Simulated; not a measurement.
## Te2W monolayer (1T) under uniaxial strain along a, the zigzag direction, with the width clamped

Aim: how do the optical modes of Te2W monolayer (1T) shift and split under this strain?

Method: DFT LDA, scalar-relativistic, plane waves, PAW; PAW set soft_1.

Report form: the programs' logs are mostly left out.

### 1. Set-up

The cell holds 3 atoms: 1 W and 2 Te. Cell: a = 3.530 Å, b = 3.530 Å, c = 30.424 Å, α = 90.0°, β = 90.0°, γ = 120.0°. Vacuum lies along c. The height across the vacuum is the one that the program set for its solve, not the one typed.

Coordinates:

```cif
data_structure
_symmetry_space_group_name_H-M 'P 1'
_symmetry_Int_Tables_number 1
_cell_length_a 3.5300
_cell_length_b 3.5300
_cell_length_c 30.4240
_cell_angle_alpha 90.000
_cell_angle_beta 90.000
_cell_angle_gamma 120.000
_cell_volume 328.32
loop_
_atom_site_label
_atom_site_type_symbol
_atom_site_fract_x
_atom_site_fract_y
_atom_site_fract_z
_atom_site_occupancy
W1 W 0.00000 0.00000 0.32869 1
Te2 Te 0.33333 0.66667 0.38312 1
Te3 Te 0.66667 0.33333 0.27426 1
```

### 2. A rough relaxation first

The start is far from rest, so a relaxation with loose tolerances brings it close first. The program lengthens the typed cell of 20.0 Å along the normal to 30.4 Å, as its cut-off of the electrostatics needs, and moves no atom.

File input.yaml:

```yaml
crystal:
  lattice:
    - [3.53, 0.0, 0.0]
    - [-1.765, 3.05707, 0.0]
    - [0.0, 0.0, 20.0]
  atoms:
    - { symbol: W, position: [0.0, 0.0, 0.5] }
    - { symbol: Te, position: [0.333333, 0.666667, 0.5828] }
    - { symbol: Te, position: [0.666667, 0.333333, 0.4172] }
  periodic: [true, true, false]
kpoints:
  mp_grid: { grid: [6, 6, 1] }
hamiltonian:
  xc: lda
  pseudopotentials: { kind: paw, paw: { folder: soft_1 }, xc_functional: pbe }
scf:
  occupations: { method: gaussian, width: 0.1 }
output:
  forces: true
  stress: true
  eigenvalues: true
relax:
  adjacent_minimum: "off"
  f_tol: 0.05
  max_steps: 80
  cell: { stress_2d_tol: 0.02 }
```

Started as:

```console
> dft run input.yaml --threads 4 --pin off --max-ram 16384MiB --backend cpu --events-out ev --progress --plain --runs-dir out
```

Run time: 7.3 s. Hardware: 4 threads of Arm Neoverse V2, shared host; peak memory 0.56 GiB; 26 s of CPU time.

Relaxation path:

| step | energy less that of the first step (eV) | largest force component (eV/Å) | volume (Å³) |
| --- | --- | --- | --- |
| 1 | 0.0000 | 2.0110 | 328.32 |
| 2 | -0.2289 | 0.6631 | 329.89 |
| 3 | -0.3343 | 0.1841 | 311.19 |
| 4 | -0.3393 | 0.0223 | 306.95 |
| 5 | -0.3393 | 0.0006 | 307.57 |
| 6* | -0.3378 | 0.0009 | 307.57 |

Relaxation steps marked * repeat the geometry before them on a plane-wave basis chosen anew for their cell, so energy and pressure can jump there.

Forces are held to the 12 operations that the run works with; a distortion that breaks them can't arise in this run.

| cell as run | before | after | change |
| --- | --- | --- | --- |
| a (Å) | 3.530 | 3.417 | -3.2 % |
| b (Å) | 3.530 | 3.417 | -3.2 % |

The atoms that moved most (Å, along periodic axes as changes of fractional coordinates times the final cell, across vacuum about the mean position):

| atom | dx | dy | dz | length |
| --- | --- | --- | --- | --- |
| Te3 | 0.000 | 0.000 | -0.200 | 0.200 |
| Te2 | 0.000 | 0.000 | 0.200 | 0.200 |

Final coordinates:

```xyz
3
Lattice="3.4166 0.0000 0.0000 -1.7083 2.9589 0.0000 0.0000 0.0000 30.4240" Properties=species:S:1:pos:R:3
W     0.0000    0.0000   10.0000
Te    0.0000    1.9726   11.8562
Te    1.7083    0.9863    8.1438
```

Numbers from this step:

* gap on the k-mesh: 0 eV
* area per atom: 3.37 Å²

The relaxation ends with a largest force component of 9.0e-4 eV/Å.

### 3. Relaxation

The cell and atoms are relaxed, since residual forces and stress would shift the frequencies.

File input.yaml:

```yaml
crystal:
  lattice:
    - [3.4166109534, 0.0, 0.0]
    - [-1.7083054767, 2.9588718805, 0.0]
    - [0.0, 0.0, 30.424]
  atoms:
    - { symbol: W, position: [0.0, 0.0, 0.328687878] }
    - { symbol: Te, position: [0.3333333333, 0.6666666667, 0.3896989849] }
    - { symbol: Te, position: [0.6666666667, 0.3333333333, 0.2676767711] }
  periodic: [true, true, false]
kpoints:
  mp_grid: { grid: [15, 15, 1] }
hamiltonian:
  xc: lda
  pseudopotentials: { kind: paw, paw: { folder: soft_1 }, xc_functional: pbe }
scf:
  occupations: { method: gaussian, width: 0.1 }
output:
  forces: true
  stress: true
  eigenvalues: true
  write_density: true
  write_potential: true
  elf: true
  volumetric_format: npy
relax:
  adjacent_minimum: "off"
  f_tol: 0.005
  max_steps: 80
  cell: { stress_2d_tol: 0.02 }
```

Wall time 13 s (4 threads); peak memory 0.68 GiB; 50 s of CPU time.

Little changed from the start: no atom moved by 0.005 Å and no cell edge by 0.1 %.

Numbers from this step:

- area per atom: 3.365 Å²

ELF in the ac plane at fractional y = 0.333, with atoms of Te within 0.2 Å of it. It is the smooth field of the valence electrons, not physical close to the nuclei.

Ten even steps from '_' (0.00) to '@' (0.73), each cell a mean:
```
____________________________
____________________________
____________________________
____________________________
____________________________
____________________________
____________________________
____________________________
____________________________
____________________________
____________________________
____________________________
____________________________
**######**++--..______..::==
############**--..__..::==**
==============--::..::::--==
==------====++++++++++++++++
##++--==**##**--......::++**
++::....==##@@@@@@@@@@@@@@%%
__________..::--======--::..
____________________________
____________________________
____________________________
____________________________
```
Columns run along a (3.4 Å), rows up along c (30.4 Å). Atoms in or near the plane, at fractional coordinates: Te at (0.67, 0.27).

Valence density in the ac plane at fractional y = 0.333, with atoms of Te within 0.2 Å of it. It is the smooth field of the valence electrons, not physical close to the nuclei.

Ten steps, logarithmic in the rise over the least value, from '0' (0 e/Å³) to '9' (11 e/Å³), each cell a mean:
```
00000000000000
00000000000000
00000000000000
00000000000000
00000000000000
00000000000000
00000000000000
00000000000000
00000000000000
00000000000000
00000000000000
00000000000000
00000000000000
11111100000000
33333221111122
33333221111122
33333333343333
32122347999864
10001122333321
00000000000000
00000000000000
00000000000000
00000000000000
00000000000000
```
Columns run along a (3.4 Å), rows up along c (30.4 Å). Atoms in or near the plane, at fractional coordinates: Te at (0.67, 0.27).

Electrostatic potential energy in the ac plane at fractional y = 0.333, with atoms of Te within 0.2 Å of it. With pseudopotentials it is smooth inside the atoms' cores, unlike the true potential.

Ten even steps from '0' (-19 eV) to '9' (0 eV), each cell a mean:
```
99999999999999
99999999999999
99999999999999
99999999999999
99999999999999
99999999999999
99999999999999
99999999999999
99999999999999
99999999999999
99999999999999
99999999999999
99999999999999
88888999999999
42113578888876
53334678999887
54345555444455
57886200465200
89999876555567
99999999999999
99999999999999
99999999999999
99999999999999
99999999999999
```
Columns run along a (3.4 Å; values clipped at the 3rd and 97th percentile), rows up along c (30.4 Å). Atoms in or near the plane, at fractional coordinates: Te at (0.67, 0.27).

### 4. Tight relaxation

Phonons need small forces and stress, so the relaxation is finished with tight tolerances on 15×15×1 k points.

input.yaml, the sections that differ from step 3:

```yaml
crystal:
  lattice:
    - [3.4141695507, 0.0, 0.0]
    - [-1.7070847753, 2.9567575637, 0.0]
    - [0.0, 0.0, 30.424]
  atoms:
    - { symbol: W, position: [0.0, 0.0, 0.328687878] }
    - { symbol: Te, position: [0.3333333333, 0.6666666667, 0.3897318627] }
    - { symbol: Te, position: [0.6666666667, 0.3333333333, 0.2676438933] }
  periodic: [true, true, false]
scf:
  occupations: { method: methfessel_paxton, width: 0.2 }
relax:
  adjacent_minimum: "off"
  f_tol: 0.001
  max_steps: 60
  cell: { stress_2d_tol: 0.002 }
# kpoints, hamiltonian, output: as in step 3
```

Run time: 17 s. Hardware: 4 threads; peak memory 0.68 GiB; 64 s of CPU time.

Little changed from the start: no atom moved by 0.005 Å and no cell edge by 0.1 %.

ELF in the ac plane at fractional y = 0.000, with atoms of W within 0.2 Å of it. It is the smooth field of the valence electrons, not physical close to the nuclei.

Ten even steps from '_' (0.00) to '@' (0.61), each cell a mean:
```
____________________________
____________________________
____________________________
____________________________
____________________________
____________________________
____________________________
____________________________
____________________________
____________________________
____________________________
____________________________
____________......__________
____..::++##@@@@@@##==::..__
::--++##%%%%%%%%%%@@%%**==--
**####**++**######**++**####
**##%%**++++####**++++##%%##
::--++##%%%%%%%%%%%%%%##==--
____..--**%%@@@@@@%%++::..__
____________......__________
____________________________
____________________________
____________________________
____________________________
```
Columns run along a (3.4 Å), rows up along c (30.4 Å). Atoms in or near the plane, at fractional coordinates: W at (0.00, 0.33).

Valence density in the ac plane at fractional y = 0.000, with atoms of W within 0.2 Å of it. It is the smooth field of the valence electrons, not physical close to the nuclei.

Ten steps, logarithmic in the rise over the least value, from '0' (0.0 e/Å³) to '9' (3.3 e/Å³), each cell a mean:
```
00000000000000
00000000000000
00000000000000
00000000000000
00000000000000
00000000000000
00000000000000
00000000000000
00000000000000
00000000000000
00000000000000
00000000000000
00000000000000
11112233222111
33445555554433
99875544456799
99975544456899
33445556555443
11122333322211
00000000000000
00000000000000
00000000000000
00000000000000
00000000000000
```
Columns run along a (3.4 Å), rows up along c (30.4 Å). Atoms in or near the plane, at fractional coordinates: W at (0.00, 0.33).

Electrostatic potential energy in the ac plane at fractional y = 0.000, with atoms of W within 0.2 Å of it. With pseudopotentials it is smooth inside the atoms' cores, unlike the true potential.

Ten even steps from '0' (-20 eV) to '9' (0 eV), each cell a mean:
```
99999999999999
99999999999999
99999999999999
99999999999999
99999999999999
99999999999999
99999999999999
99999999999999
99999999999999
99999999999999
99999999999999
99999999999999
99999999999999
99999888889999
88876421246788
00124677763110
00014677763100
88876421246788
99999888889999
99999999999999
99999999999999
99999999999999
99999999999999
99999999999999
```
Columns run along a (3.4 Å; values clipped at the 3rd and 97th percentile), rows up along c (30.4 Å). Atoms in or near the plane, at fractional coordinates: W at (0.00, 0.33).

The largest force component left is 0.27 meV/Å, within the tolerances set.

### 5. Modes at rest

Phonons follow from the second derivative of the energy, found here by linear response.

The modes at rest are the reference of the series.

input.yaml, the sections that differ from step 4:

```yaml
crystal:
  lattice:
    - [3.4143858563, 0.0, 0.0]
    - [-1.7071929281, 2.9569448899, 0.0]
    - [0.0, 0.0, 30.424]
  atoms:
    - { symbol: W, position: [0.0, 0.0, 0.328687878] }
    - { symbol: Te, position: [0.3333333333, 0.6666666667, 0.3897287255] }
    - { symbol: Te, position: [0.6666666667, 0.3333333333, 0.2676470305] }
  periodic: [true, true, false]
output:
  eigenvalues: true
phonons:
  method: dfpt
# kpoints, hamiltonian, scf: as in step 4
# relax: removed
```

Wall time 92 s (4 threads); peak memory 1.8 GiB.

This step gave:

```yaml
sum_rule_residual_before_enforcement: 7.19e-5 eV/Å²
point_group: -3m
highest_optical_mode_at_the_zone_centre_no_lo_to_term: 218.0 cm⁻¹
lowest_optical_zone_centre_mode: 118.8 cm⁻¹
```

Patterns of degenerate modes are one choice out of their space. The modes at Γ (shares of kinetic energy by element, %):

| mode | frequency (cm⁻¹) | symmetry | W % | Te % |
| --- | --- | --- | --- | --- |
| 1 | 0.0 | acoustic | 42 | 58 |
| 2 | 0.0 | acoustic | 42 | 58 |
| 3 | 0.0 | acoustic | 42 | 58 |
| 4 | 118.8 | Eg | 0 | 100 |
| 5 | 118.8 | Eg | 0 | 100 |
| 6 | 155.0 | Eu | 58 | 42 |
| 7 | 155.0 | Eu | 58 | 42 |
| 8 | 170.8 | A1g | 0 | 100 |
| 9 | 218.0 | A2u | 58 | 42 |

Displacements in mode 4 (118.8 cm⁻¹), the largest set to 1:
```
W1   0.00  0.00  0.00
Te2  0.87  1.00  0.00
Te3 -0.87 -1.00  0.00
```

Displacements in mode 8 (170.8 cm⁻¹), the largest set to 1:
```
W1   0.00  0.00  0.00
Te2  0.00  0.00  1.00
Te3  0.00  0.00 -1.00
```

Before it was imposed, the acoustic sum rule was missed by 7.2e-5 eV/Å². Small misses are needed for a sound result but don't prove that mesh and cutoff are converged. The lowest optical mode is real, 119 cm⁻¹.

### 6. Relaxation of a member: uniaxial strain of +5 % along a, the zigzag direction, with the width clamped

The cell takes a uniaxial strain of +5 % along a, the zigzag direction, with the width clamped. The cell is held, and the atoms relax in it.

input.yaml, the sections that differ from step 5:

```yaml
crystal:
  lattice:
    - [3.5851051493, 0.0, 0.0]
    - [-1.7925525746, 2.9569448899, 0.0]
    - [0.0, 0.0, 30.424]
  atoms:
    - { symbol: W, position: [0.0, 0.0, 0.328687878] }
    - { symbol: Te, position: [0.3377525019, 0.6755050038, 0.3885869598] }
    - { symbol: Te, position: [0.6622474981, 0.3244949962, 0.2687887962] }
  periodic: [true, true, false]
output:
  forces: true
  stress: true
  eigenvalues: true
relax:
  adjacent_minimum: "off"
  f_tol: 0.001
  max_steps: 60
# kpoints, hamiltonian, scf: as in step 5
# phonons: removed
```

Elapsed: 37 s, on 4 threads; peak memory 0.85 GiB.

Relaxation path:

| step | energy less that of the first step (eV) | largest force component (eV/Å) |
| --- | --- | --- |
| 1 | 0.0000 | 0.1159 |
| 2 | 0.0064 | 0.3014 |
| 3 | -0.0013 | 0.0019 |
| 4 | -0.0013 | 0.0019 |
| 5 | -0.0013 | 0.0001 |

Relaxation step 2 was tried and not accepted.

The run keeps the 4 symmetry operations that it works with, so distortions that break them were not tested.

The atoms that moved most (Å):

| atom | dx | dy | dz | length |
| --- | --- | --- | --- | --- |
| Te2 | 0.000 | 0.006 | -0.009 | 0.011 |
| Te3 | 0.000 | -0.006 | 0.009 | 0.011 |

The relaxed structure:

```cif
data_structure
_symmetry_space_group_name_H-M 'P 1'
_symmetry_Int_Tables_number 1
_cell_length_a 3.5851
_cell_length_b 3.4579
_cell_length_c 30.4240
_cell_angle_alpha 90.000
_cell_angle_beta 90.000
_cell_angle_gamma 121.225
_cell_volume 322.52
loop_
_atom_site_label
_atom_site_type_symbol
_atom_site_fract_x
_atom_site_fract_y
_atom_site_fract_z
_atom_site_occupancy
W1 W 0.00000 0.00000 0.32869 1
Te2 Te 0.33884 0.67767 0.38828 1
Te3 Te 0.66116 0.32233 0.26909 1
```

This step gave:

* area per atom: 3.534 Å²

The largest force component left is 0.11 meV/Å.

### 7. Modes of this member: uniaxial strain of +5 % along a, the zigzag direction, with the width clamped

The zone-centre modes follow for uniaxial strain of +5 % along a, the zigzag direction, with the width clamped.

input.yaml, the sections that differ from step 6:

```yaml
crystal:
  lattice:
    - [3.5851051493, 0.0, 0.0]
    - [-1.7925525746, 2.9569448899, 0.0]
    - [0.0, 0.0, 30.424]
  atoms:
    - { symbol: W, position: [0.0, 0.0, 0.328687878] }
    - { symbol: Te, position: [0.3388357574, 0.6776715148, 0.3882832025] }
    - { symbol: Te, position: [0.6611642426, 0.3223284852, 0.2690925535] }
  periodic: [true, true, false]
output:
  eigenvalues: true
phonons:
  method: dfpt
# kpoints, hamiltonian, scf: as in step 6
# relax: removed
```

Elapsed: 2.2 min, on 4 threads; peak memory 1.9 GiB.

This step gave:

```yaml
sum_rule_residual_before_enforcement: 5.47e-5 eV/Å²
point_group: 2/m
highest_optical_mode_at_the_zone_centre_no_lo_to_term: 218.4 cm⁻¹
lowest_optical_zone_centre_mode: 117.7 cm⁻¹
```

Patterns of degenerate modes are one choice out of their space. Modes at Γ, with each element's share of the kinetic energy:

| mode | frequency (cm⁻¹) | symmetry | W % | Te % |
| --- | --- | --- | --- | --- |
| 1 | 0.0 | acoustic | 42 | 58 |
| 2 | 0.0 | acoustic | 42 | 58 |
| 3 | 0.0 | acoustic | 42 | 58 |
| 4 | 117.7 | Bg | 0 | 100 |
| 5 | 120.0 | Ag | 0 | 100 |
| 6 | 141.6 | Au | 58 | 42 |
| 7 | 153.5 | Bu | 58 | 42 |
| 8 | 165.8 | Ag | 0 | 100 |
| 9 | 218.4 | Bu | 58 | 42 |

The lowest optical mode is real, 118 cm⁻¹, and the highest lies at 218.4 cm⁻¹.

(Continued in part 2 of 2.)

[Logs are printed without paths, hosts, clocks, repeated set-up lines and the standing remarks that a program may print on its own settings, such as how far it seeks lower states.]

[Hosts, paths, dates, database ids (printed as entryN), source tags and the programs' standing remarks are cut or masked in the printed files.]
